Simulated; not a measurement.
# 1T-CrSeTe monolayer in a perpendicular field, part 2 of 2

Aim: how the 1T-CrSeTe monolayer screens a field along its normal, and what the field does to its bands. A positive field points along +c.

Plane-wave DFT, PBE-D3(BJ), built-in PAW (set soft_1); PAW set soft_1.

So far. Step 2 (Relaxing the slab): The lattice constant a goes from 3.450 to 3.499 Å.

## (3) Atoms held, field 0

A sawtooth potential applies the field, turning back in the middle of the vacuum. With the dipole correction the typed value is the field outside the slab. The induced dipole is small, so the SCF threshold is tight.

The cell differs from the one that the last finished run ended in (c 37.412 → 21.209 Å).

Contents of input.yaml:

```yaml
crystal:
  lattice:
    - [3.4994425319, 0.0, 0.0]
    - [-1.7497212659, 3.0306061317, 0.0]
    - [0.0, 0.0, 21.2088202923]
  atoms:
    - { symbol: Te, position: [0.6666666667, 0.3333333333, 0.4243517497], spin: -0.13 }
    - { symbol: Cr, position: [0.0, 0.0, 0.511539752], spin: 2.45 }
    - { symbol: Se, position: [0.3333333333, 0.6666666667, 0.5756482503], spin: -0.11 }
magnetization:
  spin_polarized: true
kpoints:
  mp_grid: { grid: [18, 18, 1] }
  band_path:
    path: [[0, 0, 0], [0.5, 0, 0], [0.33333333, 0.33333333, 0], [0, 0, 0]]
    npoints: 16
hamiltonian:
  xc: pbe
  dispersion: d3bj
  pseudopotentials: { kind: paw, paw: { folder: soft_1 } }
scf:
  occupations: { method: fermi_dirac, width: 0.02585 }
  convergence: { dr2_threshold: 1.0e-10 }
efield:
  axis: 3
  dipole_correction: true
  ramp_position: 0.97
  ramp_width: 0.06
  amplitude: 0
output:
  dos: { projected: true, e_range: [-6, 5] }
  write_potential: true
  write_density: true
  volumetric_format: npy
  elf: true
```

Started as:

```
dft run input.yaml --threads 2 --pin off --max-ram 3072MiB --backend cpu --events-out ev --progress --plain --runs-dir out
```

Numbers of over 12 decimals in the logs are rounded to 6 here.

The log of the run:

```text
[...]
Crystal: 3 atoms, lattice volume = 224.929 Å³
Basis set: ecut = 420 eV, 4385 PW (Γ)
Bands: 30, of which v1, the nominal top of the filled ones, is band 23 counted from 1 (22 counted from 0)
Symmetry: 6 space group operations
k-points: 37 of 324 (time reversal used)
[...]
Starting moments: Σ|m| = 2.69 μB on 3 of 3 sites
[...]
SCF iter   1: F=—  HF=-15829.042355 eV  |F-HF|=—  |Δ(HF+E_count)|=         —  Δρ=2.08e-2 (↑2.04e-2 ↓2.08e-2)  dr2=3.69e0  dr2_m=7.23e-2  M=2.148 μB ∫|m|=2.573 μB  β_m=1.00  ethr=3.10e-3  p=0.000 e·Å  D=2.23e-7 V/Å  ΔV_dip=-0.00 eV  dr2_dipole=2.92e-3  V_vac-E_F(+/−)=5.03/5.03 eV  ⟨swp⟩=11.6  Hψ=12579  notcnv=0
[...]
efield: sawtooth ramp at fractional position 0.9700 (set: `efield.ramp_position`, or a place that a band, a saddle search or an elastic batch's reference lends), width 0.0600; the density the first Hamiltonian is built on has a dipole p = 0.000 e·Å; the dipole correction subtracts the counter field D = 2.23e-7 V/Å, which shifts the + side's vacuum level by -0.00 eV against the − side's; the planar-averaged density in the ramp window peaks in size at 2.2e-6 e/Å³
[...]
SCF iter   2: F=—  HF=-15828.740747 eV  |F-HF|=—  |Δ(HF+E_count)|=   3.02e-1  Δρ=1.58e-2 (↑5.83e-3 ↓1.58e-2)  dr2=1.02e0  dr2_m=8.60e-2  M=2.315 μB ∫|m|=2.881 μB  β_m=0.43  ethr=3.10e-3  p=0.001 e·Å  D=7.66e-4 V/Å  ΔV_dip=-0.02 eV  dr2_dipole=5.44e-3  V_vac-E_F(+/−)=4.93/4.95 eV  ⟨swp⟩=2.6  Hψ=4102  notcnv=0  defer=157
density mixer auto → msr1: a metal under ldos (density of states about μ 1.05 of a free-electron gas's, 20 screened modes)
SCF iter   3: F=—  HF=-15828.866211 eV  |F-HF|=—  |Δ(HF+E_count)|=   1.25e-1  Δρ=7.89e-3 (↑6.24e-3 ↓7.89e-3)  dr2=5.64e-2  dr2_m=9.15e-2  M=2.438 μB ∫|m|=3.100 μB  β_m=0.69  ethr=2.22e-3  p=-0.013 e·Å  D=-1.08e-2 V/Å  ΔV_dip=0.23 eV  dr2_dipole=8.67e-4  V_vac-E_F(+/−)=5.13/4.90 eV  ⟨swp⟩=2.3  Hψ=3131  notcnv=0  defer=157
[...]
SCF iter  12: F=-15828.921619 eV  HF=-15828.921619 eV  |F-HF|=2.91e-11  |Δ(HF+E_count)|=  8.55e-11  Δρ=3.83e-8 (↑3.83e-8 ↓3.67e-8)  dr2=1.06e-12  dr2_m=2.64e-12  M=2.451 μB ∫|m|=3.154 μB  ethr=1.00e-12  p=-0.025 e·Å  D=-2.02e-2 V/Å  ΔV_dip=0.43 eV  dr2_dipole=1.14e-14  V_vac-E_F(+/−)=5.34/4.91 eV  ⟨swp⟩=10.0  Hψ=10050  notcnv=0
[...]
SCF 1 converged in 12 iterations: F = -15828.921619 eV  dr2 = 1.06e-12
[...]
NSCF: frozen V_eff on 49 k-points
efield: sawtooth ramp at fractional position 0.9700 (kept from the solve that this one continues, or follows in the run), width 0.0600; the density the first Hamiltonian is built on has a dipole p = -0.025 e·Å; the dipole correction subtracts the counter field D = -2.02e-2 V/Å, which shifts the + side's vacuum level by +0.43 eV against the − side's; the planar-averaged density in the ramp window peaks in size at 2.1e-6 e/Å³
SCF converged after 12 iterations
Magnetization: 2.4509 μB (24.2254 up, 21.7746 down)
Absolute magnetization: 3.1526 μB (∫|ρ↑−ρ↓|, with the PAW one-centre terms)
[...]
Per-site moments (μB) at R_I (Å): [(-0.120482, 1.129784), (2.470190, 1.004564), (-0.106681, 1.004564)]
Free energy (F): -15828.921619 eV
[...]
Internal energy: -15828.918115 eV  (E = F + TS)
E sigma→0 (E₀):  -15828.919867 eV
Entropy (-TS):   -0.003505 eV (-1.168 meV/atom)
Fermi energy:    -0.443585 eV
Dipole field:    D = -0.020187 V/Å  (p = -0.025094 e·Å, saw-weighted, corrected)
Work function:   Φ+ = 5.3367 eV   Φ− = 4.9086 eV
Levels:          The Fermi level and band energies are counted from a zero that moves with the ramp; work functions are not
[...]
--- Band table (eV; the first three rows and the last of 74) ---
  k-point 0 ↑: bands = [... 19 lower, -2.4494, -1.6127, -1.6127, -0.8222, 1.1004, 1.1004, 2.8039, 2.8039, ... 3 higher]
  k-point 1 ↑: bands = [... 19 lower, -2.3567, -1.6403, -1.6364, -0.8413, 0.9086, 1.0693, 2.5055, 2.7392, ... 3 higher]
  k-point 2 ↑: bands = [... 19 lower, -2.2202, -1.7491, -1.6976, -0.9123, 0.4829, 0.9679, 1.8858, 2.5827, ... 3 higher]
  k-point 36 ↓: bands = [... 19 lower, -3.4916, -2.4152, -2.3387, 1.3612, 1.5379, 1.5783, 2.3010, 2.7465, ... 3 higher]
```

Wall time 33 s (2 threads of Intel Xeon Platinum 8488C (Sapphire Rapids), shared host); peak memory 0.87 GiB.

Reading the cycles: dr2 is the Hartree energy of the density residual (eV), the measure of convergence; HF is the Harris–Foulkes estimate of the energy, which meets the free energy F at convergence.

This step gave:

```yaml
energy_at_zero_smearing: -15828.9199 eV
total_moment: 2.451 μB
site_moments: -0.1205, 2.470, -0.1067 μB
work_function_upper_face: 5.337 eV
work_function_lower_face: 4.909 eV
dipole_along_the_normal: -0.02509 e·Å
step_between_the_vacuum_levels: 0.4282 eV
```

Running mean over a fixed 2.5 Å (it still follows the layers) of the planar mean; the ramp of the sawtooth is left out. Table of electron's electrostatic potential energy less the Fermi level by z:

| z (Å) | electron's electrostatic potential energy less the Fermi level (eV) |
| --- | --- |
| 2.95 | 4.91 |
| 3.39 | 4.91 |
| 3.83 | 4.91 |
| 4.12 | 4.91 |
| 4.57 | 4.91 |
| 5.01 | 4.90 |
| 5.45 | 4.89 |
| 5.89 | 4.86 |
| 6.19 | 4.79 |
| 6.63 | 4.49 |
| 7.07 | 3.44 |
| 7.51 | 1.40 |
| 7.95 | -0.631 |
| 8.40 | -2.75 |
| 8.69 | -3.81 |
| 9.13 | -5.06 |
| 9.57 | -6.04 |
| 10.02 | -6.12 |
| 10.46 | -6.09 |
| 10.75 | -5.70 |
| 11.19 | -5.17 |
| 11.64 | -4.81 |
| 12.08 | -3.34 |
| 12.52 | -1.30 |
| 12.81 | 0.0969 |
| 13.26 | 1.85 |
| 13.70 | 3.23 |
| 14.14 | 4.49 |
| 14.58 | 5.11 |
| 15.02 | 5.28 |
| 15.32 | 5.31 |
| 15.76 | 5.33 |
| 16.20 | 5.33 |
| 16.64 | 5.34 |
| 17.08 | 5.34 |
| 17.38 | 5.34 |
| 17.82 | 5.34 |
| 18.26 | 5.34 |

The density of states has structure finer than the step of the table below, so its rows give means over 0.25 eV, whole bins alone (the curve runs from -6 to 1.99 eV). Peaks (eV: height): total -4.260: 6.87, -2.940: 5.42, -2.500: 5.87, -1.780: 5.25, -1.370: 5.29, -0.460: 11.9, 1.910: 6.00; up -4.260: 5.39, -2.940: 3.45, -2.500: 4.39, -1.370: 3.77, -0.710: 4.46, -0.460: 11.4, -0.240: 4.17; down -4.100: 3.00, -2.140: 2.63, -2.000: 3.28, -1.860: 3.23, -1.260: 2.06, 1.390: 2.64, 1.910: 5.22.

The density of states by energy, zero at the Fermi level; means over each step; values in states/eV a cell:

| energy (eV) | total | up | down |
| --- | --- | --- | --- |
| -5.75 | 0 | 0 | 0 |
| -5.50 | 0.205 | 0.205 | 0 |
| -5.25 | 0.681 | 0.424 | 0.257 |
| -5.00 | 0.897 | 0.480 | 0.416 |
| -4.75 | 1.37 | 0.905 | 0.467 |
| -4.50 | 2.20 | 1.19 | 1.01 |
| -4.25 | 3.95 | 2.38 | 1.56 |
| -4.00 | 2.53 | 0.813 | 1.72 |
| -3.75 | 2.07 | 1.09 | 0.982 |
| -3.50 | 1.13 | 0.464 | 0.671 |
| -3.25 | 2.05 | 1.58 | 0.470 |
| -3.00 | 3.28 | 2.24 | 1.05 |
| -2.75 | 3.08 | 1.54 | 1.54 |
| -2.50 | 3.73 | 2.25 | 1.48 |
| -2.25 | 2.74 | 1.39 | 1.34 |
| -2.00 | 4.09 | 1.76 | 2.33 |
| -1.75 | 4.17 | 1.83 | 2.34 |
| -1.50 | 3.19 | 1.86 | 1.33 |
| -1.25 | 3.26 | 1.58 | 1.69 |
| -1.00 | 1.64 | 0.998 | 0.645 |
| -0.75 | 2.93 | 2.39 | 0.547 |
| -0.50 | 3.25 | 2.66 | 0.592 |
| -0.25 | 3.10 | 2.72 | 0.387 |
| 0.00 | 1.41 | 1.11 | 0.300 |
| 0.25 | 0.957 | 0.719 | 0.238 |
| 0.50 | 0.783 | 0.592 | 0.190 |
| 0.75 | 0.737 | 0.480 | 0.257 |
| 1.00 | 1.20 | 0.361 | 0.843 |
| 1.25 | 2.64 | 1.27 | 1.37 |
| 1.50 | 2.66 | 1.19 | 1.47 |
| 1.75 | 1.67 | 1.16 | 0.513 |

Projected DOS per atom over height of the atomic layer and energy from the Fermi level. Layers: Te Cr Se from below.

Values in states/eV, 22 rows by 3 columns, each cell a mean:
```
0.56 1.87 0.36
0.40 1.83 0.50
0.24 1.04 0.34
0.25 0.33 0.19
0.35 0.32 0.18
0.53 0.73 0.24
0.68 2.14 0.40
0.60 1.47 0.50
0.65 0.85 0.49
1.19 1.39 0.81
1.52 1.50 1.24
1.04 1.03 1.09
0.60 1.46 1.40
0.85 1.09 1.32
0.45 0.63 0.76
0.54 0.40 0.65
1.03 0.49 1.12
1.18 0.58 1.48
0.54 0.34 0.46
0.40 0.22 0.24
0.12 0.08 0.07
0.00 0.00 0.00
```
Columns: height of the atomic layer (Å) from 9 to 12.2 (not evenly spaced); rows upwards: energy from the Fermi level (eV) from -5.96 to 1.96.

Projected DOS per atom, spin up over height of the atomic layer and energy from the Fermi level. Layers: Te Cr Se from below.

Ten even steps from '_' (0.00 states/eV) to '@' (2.01 states/eV), each cell a mean:
```
..::..
..::..
__....
______
....__
..--__
::@@..
..**::
__--__
::++..
----..
--::..
..++--
..==--
..::::
__....
::....
--..==
......
______
______
______
```
Columns: height of the atomic layer (Å) from 9 to 12.2 (not evenly spaced); rows upwards: energy from the Fermi level (eV) from -5.96 to 1.96.

Projected DOS per atom, spin down over height of the atomic layer and energy from the Fermi level. Layers: Te Cr Se from below.

Ten even steps from '0' (0.00 states/eV) to '9' (1.43 states/eV), each cell a mean:
```
290
090
050
010
000
100
100
200
312
413
546
235
224
314
002
202
415
314
100
100
000
000
```
Columns: height of the atomic layer (Å) from 9 to 12.2 (not evenly spaced); rows upwards: energy from the Fermi level (eV) from -5.96 to 1.96.

Deep bands are left out, so band numbers here count from the lowest band kept and differ from the log's. The electronic bands at the labelled points (eV, zero at the Fermi level; # counts the bands kept):

| point | up #6 | up #7 | up #8 | up #9 | down #4 | down #5 | down #6 | down #7 |
| --- | --- | --- | --- | --- | --- | --- | --- | --- |
| Γ | -1.17 | -0.38 | 1.54 | 1.54 | -1.68 | 1.27 | 1.27 | 1.60 |
| halfway | -1.37 | -0.76 | -0.03 | 0.81 | -1.77 | -1.20 | 0.00 | 1.15 |
| M | -1.12 | -0.80 | -0.40 | -0.34 | -1.98 | -1.93 | -0.51 | 0.80 |
| halfway | -2.06 | -0.72 | -0.46 | -0.24 | -2.35 | -1.92 | -1.81 | 1.39 |
| K | -2.33 | -0.72 | -0.38 | -0.35 | -3.05 | -1.97 | -1.90 | 1.80 |
| halfway | -1.39 | -0.80 | -0.22 | 0.46 | -2.03 | -1.21 | -0.92 | 1.40 |
| Γ | -1.17 | -0.38 | 1.54 | 1.54 | -1.68 | 1.27 | 1.27 | 1.60 |

Site moment by atom:

| atom | site moment (μB) |
| --- | --- |
| Te1 | -0.12 |
| Cr2 | 2.47 |
| Se3 | -0.11 |

Spin density in the ca plane at fractional y = 0.000, with atoms of Cr within 0.2 Å of it.

Ten even steps from '0' (0.0 e/Å³) to '9' (3.3 e/Å³), each cell a mean:
```
00000000000000000003751000000000000000000000
00000000000000000000110000000000000000000000
00000000000000000000000000000000000000000000
00000000000000000000000000000000000000000000
00000000000000000000000000000000000000000000
00000000000000000000000000000000000000000000
00000000000000000000000000000000000000000000
00000000000000000001320000000000000000000000
00000000000000000014972000000000000000000000
```
Columns run along c (16.0 Å, from fractional 0.17 to 0.92 of the cell), rows up along a (3.5 Å). Atoms in or near the plane, at fractional coordinates: Cr at (0.51, 0.00).

Valence density in the ca plane at fractional y = 0.000, with atoms of Cr within 0.2 Å of it. It is the smooth field of the valence electrons, not physical close to the nuclei.

Values in units of 1e0 e/Å³, 5 rows by 16 columns, each cell a mean:
```
0.0 0.0 0.0 0.0 0.0 0.0 0.1 0.2 2.7 5.0 0.2 0.0 0.0 0.0 0.0 0.0
0.0 0.0 0.0 0.0 0.0 0.0 0.2 0.3 0.3 0.3 0.3 0.1 0.0 0.0 0.0 0.0
0.0 0.0 0.0 0.0 0.0 0.0 0.3 0.4 0.2 0.2 0.4 0.1 0.0 0.0 0.0 0.0
0.0 0.0 0.0 0.0 0.0 0.0 0.1 0.3 0.4 0.6 0.3 0.1 0.0 0.0 0.0 0.0
0.0 0.0 0.0 0.0 0.0 0.0 0.1 0.2 4.2 7.9 0.2 0.0 0.0 0.0 0.0 0.0
```
Columns run along c (16.0 Å, from fractional 0.09 to 0.85 of the cell), rows up along a (3.5 Å). Atoms in or near the plane, at fractional coordinates: Cr at (0.51, 0.00).

Electrostatic potential energy in the ca plane at fractional y = 0.000, with atoms of Cr within 0.2 Å of it. With pseudopotentials it is smooth inside the atoms' cores, unlike the true potential.

Values in eV, 5 rows by 16 columns, each cell a mean:
```
  5   5   5   5   5   4   3   1 -17 -22   0   4   5   5   5   5
  5   5   5   5   5   4   0  -5  -3  -4  -2   3   5   5   5   5
  5   5   5   5   5   4  -3 -11   0   0  -5   2   5   5   5   5
  5   5   5   5   5   4   1  -3  -6  -9  -1   3   5   5   5   5
  5   5   5   5   5   4   3   1 -19 -24  -1   4   5   5   5   5
```
Columns run along c (16.0 Å, from fractional 0.09 to 0.85 of the cell; values clipped at the 3rd and 97th percentile), rows up along a (3.5 Å). Atoms in or near the plane, at fractional coordinates: Cr at (0.51, 0.00).

The work function of the upper face is 5.34 eV.

## (4) Single point, field 0.1 V/Å

input.yaml: that of step 3 with these lines changed.

```diff
@@ -26,7 +26,6 @@
   dipole_correction: true
-  ramp_position: 0.97
-  ramp_width: 0.06
-  amplitude: 0
+  ramp_position: 0.9481
+  ramp_width: 0.0952
+  amplitude: 0.1
 output:
-  dos: { projected: true, e_range: [-6, 5] }
   write_potential: true
@@ -34,2 +33 @@
   volumetric_format: npy
-  elf: true
```

The log of the run:

```text
[...]
Crystal: 3 atoms, lattice volume = 224.929 Å³
Basis set: ecut = 420 eV, 4385 PW (Γ)
Bands: 30, of which v1, the nominal top of the filled ones, is band 23 counted from 1 (22 counted from 0)
Symmetry: 6 space group operations
k-points: 37 of 324 (time reversal used)
[...]
Starting moments: Σ|m| = 2.69 μB on 3 of 3 sites
[...]
k-point 1 ↑: bands = [... 19 lower, -2.3663, -1.6415, -1.6374, -0.8317, 0.9088, 1.0690, 2.5025, 2.7358, ... 3 higher]
  k-point 2 ↑: bands = [... 19 lower, -2.2288, -1.7513, -1.6987, -0.9048, 0.4836, 0.9673, 1.8840, 2.5797, ... 3 higher]
  k-point 36 ↓: bands = [... 19 lower, -3.4905, -2.4072, -2.3495, 1.3564, 1.5356, 1.5749, 2.3015, 2.7477, ... 3 higher]
[key lines of the parts left out:]
SCF converged after 12 iterations
Magnetization: 2.4503 μB (24.2251 up, 21.7749 down)
Free energy (F): -15828.920780 eV
Fermi energy:    -0.445283 eV
Dipole field:    D = 0.006690 V/Å  (p = 0.008316 e·Å, saw-weighted, corrected)
```

It took 32 s on 2 threads; peak memory 0.86 GiB; 62 s of CPU time.

The dipole is 0.00832 e·Å, 0.0334 e·Å from its value without field.

## (5) Single point, field -0.1 V/Å

input.yaml: that of step 4 with these lines changed.

```diff
@@ -28,3 +28,3 @@
   ramp_width: 0.0952
-  amplitude: 0.1
+  amplitude: -0.1
 output:
```

The log of the run:

```text
[...]
Crystal: 3 atoms, lattice volume = 224.929 Å³
Basis set: ecut = 420 eV, 4385 PW (Γ)
Bands: 30, of which v1, the nominal top of the filled ones, is band 23 counted from 1 (22 counted from 0)
Symmetry: 6 space group operations
k-points: 37 of 324 (time reversal used)
[...]
Starting moments: Σ|m| = 2.69 μB on 3 of 3 sites
[...]
k-point 1 ↑: bands = [... 19 lower, -2.3444, -1.6364, -1.6326, -0.8483, 0.9110, 1.0722, 2.5112, 2.7452, ... 3 higher]
  k-point 2 ↑: bands = [... 19 lower, -2.2090, -1.7443, -1.6938, -0.9172, 0.4848, 0.9711, 1.8901, 2.5885, ... 3 higher]
  k-point 36 ↓: bands = [... 19 lower, -3.4900, -2.4206, -2.3252, 1.3687, 1.5427, 1.5843, 2.3032, 2.7479, ... 3 higher]
[key lines of the parts left out:]
SCF converged after 12 iterations
Magnetization: 2.4514 μB (24.2257 up, 21.7743 down)
Free energy (F): -15828.925798 eV
Fermi energy:    -0.439230 eV
Dipole field:    D = -0.047049 V/Å  (p = -0.058483 e·Å, saw-weighted, corrected)
```

It took 31 s on 2 threads; peak memory 0.87 GiB; 60 s of CPU time.

The dipole is -0.0585 e·Å, -0.0334 e·Å from its value without field.

## (6) Response, atoms held

This step: plane-wave DFT, PBE-D3(BJ), built-in PAW (set soft_1); response to a field along the normal, atoms held; PAW set soft_1.

The dipoles give the slope, and the difference of two potentials shows where the field is screened.

Numbers from this step:

- equivalent conductor thickness p/(ε₀AE): 5.699 Å
- distance between the outer atoms: 3.209 Å

Table of dipole of the cell by applied field:

| applied field (V/Å) | dipole of the cell (e·Å) |
| --- | --- |
| -0.1000 | -0.0585 |
| 0.0000 | -0.0251 |
| 0.1000 | 0.00832 |

The total moment stays at 2.45 μB for applied field from -0.1 to 0.1 V/Å.

Local field over the applied field, running mean. From the potentials at -0.1 and 0.1 V/Å; running mean over 2.5 Å. Local field over applied field against z:

| z (Å) | local field over applied field |
| --- | --- |
| 4.12 | 0.999 |
| 4.57 | 0.996 |
| 5.01 | 0.991 |
| 5.45 | 0.977 |
| 5.89 | 0.947 |
| 6.33 | 0.886 |
| 6.78 | 0.780 |
| 7.22 | 0.638 |
| 7.66 | 0.485 |
| 8.10 | 0.331 |
| 8.54 | 0.192 |
| 8.98 | 0.0909 |
| 9.43 | 0.0457 |
| 9.87 | 0.0307 |
| 10.31 | 0.0214 |
| 10.90 | 0.0278 |
| 11.34 | 0.0464 |
| 11.78 | 0.0762 |
| 12.22 | 0.146 |
| 12.67 | 0.267 |
| 13.11 | 0.418 |
| 13.55 | 0.574 |
| 13.99 | 0.726 |
| 14.43 | 0.852 |
| 14.88 | 0.932 |
| 15.32 | 0.971 |
| 15.76 | 0.988 |
| 16.20 | 0.996 |
| 16.64 | 0.998 |
| 17.08 | 0.999 |

Electrons, planar mean, per unit field. The induced electron density by z:

| z (Å) | induced electron density (e/Å³ per V/Å) |
| --- | --- |
| 4.12 | 5.9e-6 |
| 4.57 | 1.6e-5 |
| 5.01 | 4.2e-5 |
| 5.45 | 1.1e-4 |
| 5.89 | 2.6e-4 |
| 6.33 | 6.0e-4 |
| 6.78 | 0.00128 |
| 7.22 | 0.00244 |
| 7.66 | 0.00347 |
| 8.10 | 0.00256 |
| 8.54 | 7.3e-4 |
| 8.98 | 8.1e-4 |
| 9.43 | 4.2e-4 |
| 9.87 | -2.3e-4 |
| 10.31 | -8.6e-4 |
| 10.90 | 2.9e-4 |
| 11.34 | 4.9e-4 |
| 11.78 | -6.7e-4 |
| 12.22 | -6.0e-4 |
| 12.67 | -0.00150 |
| 13.11 | -0.00358 |
| 13.55 | -0.00312 |
| 13.99 | -0.00172 |
| 14.43 | -7.9e-4 |
| 14.88 | -3.3e-4 |
| 15.32 | -1.3e-4 |
| 15.76 | -5.1e-5 |
| 16.20 | -1.9e-5 |
| 16.64 | -6.9e-6 |
| 17.08 | -2.4e-6 |

By hand: between -0.1 and 0.1 V/Å the dipole changes by 0.06680 e·Å, a slope of 0.3340 e·Å²/V. A perfect conductor of thickness t has p = ε₀AEt, so t = 180.95 × 0.3340 / 10.605 = 5.70 Å (e/ε₀ = 180.95 V·Å, A in Å²).

The induced dipole is that of a conductor 5.70 Å thick.

## (7) Outcome

- gap without field: none
- work function, upper face: 5.34 eV
- step between the vacuum levels: 0.428 eV
- equivalent conductor thickness, atoms held: 5.70 Å

In words: The induced dipole equals that of a perfect conductor 5.70 Å thick, while the outer atoms lie 3.21 Å apart. The two faces differ: the vacuum level above lies 0.43 eV higher than the one below. There is no gap over 0.03 eV, with or without the field. For an open d or f shell that can be the fault of a semilocal functional without a Hubbard term. The magnetic order is the one reached from the typed start; other orders were not compared. Spin-orbit coupling is left out, which matters for the bands of elements this heavy.

[Logs are printed without paths, hosts, clocks, repeated set-up lines and the standing remarks that a program may print on its own settings, such as how far it seeks lower states.]

[Hosts, paths, dates, database ids (printed as entryN), source tags and the programs' standing remarks are cut or masked in the printed files.]

[Maps of the electrostatic potential energy from the program leave out the sawtooth potential of an applied field or a dipole correction, so their vacuum need not be flat; planar profiles and work functions include it.]
